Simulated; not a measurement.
# Band gap of Ti2CO2 (MXene monolayer) from density functionals to GW, part 2 of 2

What gap does each level of theory give for Ti2CO2 (MXene monolayer), and in what time?

Density functionals, hybrids and G0W0, plane waves, PAW. Known limits of the many-body steps: finite bands, screening cutoff and k mesh; no spin-orbit coupling in G0W0; screening cutoff under 40 eV in some runs.

So far. Step 4 (HSE06 on the 9×9×1 mesh): Over mesh and listed points the gap is 1.022 eV, from k = Γ to k = (0.500, 0.000, 0.000). The least direct gap found is 1.490 eV, at k = Γ. On the 9×9×1 mesh alone the same run gives 1.042 eV, so that mesh misses an edge of HSE06: 1.042 − 1.022 = +0.020 eV. HSE06 against PBE: 1.022 − 0.304 = +0.718 eV, with the same mesh, files and cutoff, and both edges at the same k points. The program's warnings for this run: metallic iterate.

In doubt: masses and optical values from hybrid runs of this build are listed as unsure, which bears on the screening that GW takes from such a start.

### Step 6. G0W0@HSE06, 9×9×1 mesh, 155 empty bands, screening to 42 eV, PAW set soft_1 files

This step: G0W0 on HSE06, plane waves, PAW; PAW set soft_1.

Input file input.yaml:

```yaml
crystal:
  lattice:
    - [3.0102786334, 0.0, 0.0]
    - [-1.5051393167, 2.606977769, 0.0]
    - [0.0, 0.0, 32.1]
  atoms:
    - { symbol: C, position: [0.0, 0.0, 0.5] }
    - { symbol: Ti, position: [0.3333333333, 0.6666666667, 0.5405404827] }
    - { symbol: Ti, position: [0.6666666667, 0.3333333333, 0.4594595173] }
    - { symbol: O, position: [0.6666666667, 0.3333333333, 0.5690138949] }
    - { symbol: O, position: [0.3333333333, 0.6666666667, 0.4309861051] }
  periodic: [true, true, false]
kpoints:
  mp_grid: { grid: [9, 9, 1] }
hamiltonian:
  xc: hse06
  pseudopotentials: { kind: paw, paw: { folder: soft_1 } }
scf:
  occupations: { method: fixed }
gw:
  n_empty_bands: 155
  ecut_chi: 42
  qp_bands: [v2, c2]
  qp_kpoints: band_edges
  screening: { model: contour_deformation }
```

Run with:

```bash
> dft run input.yaml --threads 3 --pin off --max-ram 92160MiB --backend cuda --events-out ev --progress --plain --runs-dir out --devices 1 --max-vram 13GiB
```

Numbers of over 12 decimals in the logs are rounded to 6 here.

The log of the run:

```text
GPUs: using 1 of 1 available (devices: 1).
[...]
GPU FFT provider: cuFFT
GPU libraries: cuBLAS 13.8.2, cuFFT 12.4.0, cuSOLVER 12.3.4
Crystal: 5 atoms, lattice volume = 251.912 Å³
Basis set: ecut = 420 eV, 4763 PW (Γ)
Bands: 25, of which v1, the nominal top of the filled ones, is band 20 counted from 1 (19 counted from 0)
Symmetry: 12 space group operations
[...]
k-points: 12 of 81
[...]
3    22     -3.6286   -13.4090    -6.2283   -20.7216  0.7004    -2.4661    -2.5443  root ?
[...]
11    19     -9.7941   -22.2361     3.4726   -19.4113  0.7103    -9.1602    -9.1463  root
    11    20     -9.7941   -22.2361     3.4726   -19.4113  0.7103    -9.1602    -9.1463  root
    11    21     -4.2333   -13.1794    -5.7685   -20.0046  0.7136    -3.1048    -3.1765  root
    11    22     -3.7030   -12.6946    -6.3302   -20.0358  0.6998    -2.6276    -2.6919  root
[key lines of the parts left out:]
Free energy (F): -6389.226994 eV
Fermi energy:    -6.387298 eV
```

The job ended after 75 s (1 × NVIDIA H100 80GB HBM3 (shared by 6 runs) with 3 threads of AMD EPYC 7R13 (Zen 3), shared host; peak memory 2.1 GiB).

This step gave:

| Quantity | Value |
| --- | --- |
| bands summed | 175 |
| plane waves in the screening matrix | 171 |
| G0W0 gap over the corrected points | 1.343 eV |
| k of the valence top | 0, 0, 0 |
| k of the conduction bottom | 0, 0.4444, 0 |
| starting gap on the mesh | 1.042 eV |
| Z at the valence top | 0.7528 |
| Z at the conduction bottom | 0.7357 |
| least direct G0W0 gap over the corrected points | 1.919 eV |

Over 8 of 12 irreducible mesh points the G0W0 gap is 1.343 eV, from k = Γ to k = (0.000, 0.444, 0.000). The HSE06 gap of this run on the mesh is 1.042 eV. The two states that bound the G0W0 gap lie that far apart at the start, so the correction of the gap is 1.343 − 1.042 = +0.301 eV. G0W0@HSE06 against G0W0@PBE with 355 bands: 1.343 − 1.197 = +0.146 eV. The runs also differ in empty bands (335 and 155) and screening cutoff (eV) (70.0 and 42), so how much of this comes from the start alone is not known. The program doubts an edge level of G0W0@PBE with 355 bands (9×9×1, soft_1 PAW). The program's warnings for this run: metallic iterate. The program marks 2 of the 32 corrected levels as in doubt (Σc rises), neither edge state among them.

### Step 7. All levels together

Each gap is the least one over the points named; times are wall times on shared hosts, not benchmarks. A G0W0 time includes the run's own self-consistent start. Runs with listed points see these and the mesh alone, so an edge that moves elsewhere is missed. Rows marked * are further runs, not shown as steps, whose inputs differ from the G0W0 step on the same start in the columns given; solver thresholds can differ too. Rows marked ? have an edge level that the program doubts.

| level | mesh | files, cutoff | bands summed, screening | points | gap (eV) | valence top | conduction bottom | least direct gap (eV) | time |
| --- | --- | --- | --- | --- | --- | --- | --- | --- | --- |
| PBE | 9×9×1 | soft_1 PAW, 420 eV | - | mesh and path | 0.304 | Γ | (0.500, 0.000, 0.000) | 0.660 | 13 s |
| PBE+SOC | 9×9×1 | soft_1 PAW, 420 eV | - | mesh and listed points | 0.295 | Γ | (0.500, 0.000, 0.000) | 0.650 | 8.7 s |
| HSE06 | 9×9×1 | soft_1 PAW, 420 eV | - | mesh and listed points | 1.022 | Γ | (0.500, 0.000, 0.000) | 1.490 | 39 s |
| G0W0@PBE*? | 9×9×1 | soft_1 PAW, 420 eV | 153, 38 eV | 10 of 12 irreducible mesh points | 1.191 | Γ | (0.000, 0.444, 0.000) | 1.654 | 23 s |
| G0W0@PBE? | 9×9×1 | soft_1 PAW, 420 eV | 355, 70 eV | 10 of 12 irreducible mesh points | 1.197 | Γ | (0.000, 0.444, 0.000) | 1.622 | 43 s |
| G0W0@HSE06 | 9×9×1 | soft_1 PAW, 420 eV | 175, 42 eV | 8 of 12 irreducible mesh points | 1.343 | Γ | (0.000, 0.444, 0.000) | 1.919 | 75 s |

### Step 8. Results

```
PBE, over mesh and path                                            : 0.304 eV
PBE+SOC, over mesh and listed points                               : 0.295 eV
HSE06, over mesh and listed points                                 : 1.022 eV
G0W0@PBE (355 bands, 9×9×1), over 10 of 12 irreducible mesh points : 1.197 eV
G0W0@HSE06, over 8 of 12 irreducible mesh points                   : 1.343 eV
known limits                                                       : finite bands, screening cutoff and k mesh; no spin-orbit coupling in G0W0; screening cutoff under 40 eV in some runs
```

The rows run from 0.295 eV (PBE+SOC) to 1.343 eV (G0W0@HSE06). They differ in bands and screening cutoff of G0W0 and the points over which the gap was sought as well as in level, so only pairs that share these are like for like. PBE+SOC against PBE: 0.295 − 0.304 = −0.009 eV, with the same mesh, set of files (read in its fully relativistic form for the spin-orbit run) and cutoff, and both edges at the same k points. The spin-orbit run sees mesh and listed points alone, so its gap is an upper bound: the coupling can move an edge off these points, and the change over the zone, its sign included where it is small, is not known. HSE06 against PBE: 1.022 − 0.304 = +0.718 eV, with the same mesh, files and cutoff, and both edges at the same k points. G0W0@PBE (355 bands, 9×9×1) moves the gap of its own start on the mesh by 1.197 − 0.320 = +0.877 eV, between the same two levels. Over mesh and path, PBE puts the conduction bottom at k = (0.500, 0.000, 0.000), where no G0W0 correction was computed. The G0W0 gap over the whole zone is therefore not known from this run; at its settings it can only be equal to or under the 1.197 eV found, and no correction is carried over from another point. For the start itself the gap is 0.304 eV over mesh and path and 0.320 eV on the mesh of the G0W0 run. G0W0@HSE06 moves the gap of its own start on the mesh by 1.343 − 1.042 = +0.301 eV, between the same two levels. Over mesh and listed points, HSE06 puts the conduction bottom at k = (0.500, 0.000, 0.000), where no G0W0 correction was computed. The G0W0 gap over the whole zone is therefore not known from this run; at its settings it can only be equal to or under the 1.343 eV found, and no correction is carried over from another point. For the start itself the gap is 1.022 eV over mesh and listed points and 1.042 eV on the mesh of the G0W0 run. What spin-orbit coupling does to the G0W0 levels was not computed, so no sum with the G0W0 gap is formed. For G0W0@PBE: from 153 bands and 38 eV to 355 bands and 70 eV the gap moves by 1.197 − 1.191 = +0.006 eV; bands and screening cutoff rise together, so their parts are not told apart. Two runs can't test a law of convergence, so the limit is not known. The other G0W0 rows are shown at one basis each (175 bands), so their distance from the limit is not known here. For G0W0@PBE (355 bands, 9×9×1): the program's warnings for this run: metallic iterate. The program marks 12 of the 40 corrected levels as in doubt (energies apart), among them the conduction bottom. For G0W0@HSE06: the program's warnings for this run: metallic iterate. The program marks 2 of the 32 corrected levels as in doubt (Σc rises), neither edge state among them. For the further run with 153 bands on the 9×9×1 mesh, the program warns: metallic iterate. The G0W0 runs are scalar-relativistic. No pair of G0W0 runs that differ in the mesh alone is shown (9×9×1 is a supercell whose nearest images lie 27 Å apart), so the error from the mesh is not known here. G0W0 is shown with one set of atomic data (soft_1 PAW), so the error from the files is not known here. A screening cutoff under 40 eV is crude: G0W0@PBE with 153 bands at 38 eV.

[Paths, hosts, dates, memory and timing lines, banners, echoed tables and standing remarks are left out of the program output.]

[Logs are printed without paths, hosts, clocks, repeated set-up lines and the standing remarks that a program may print on its own settings, such as how far it seeks lower states.]

[Runs of the session that timed out or met a known fault of the program may be left out.]

[Cells called generated may have been cut or substituted from an entry of the Crystallography Open Database or the Materials Project.]

[Hosts, paths, dates, database ids (printed as entryN), source tags and the programs' standing remarks are cut or masked in the printed files.]
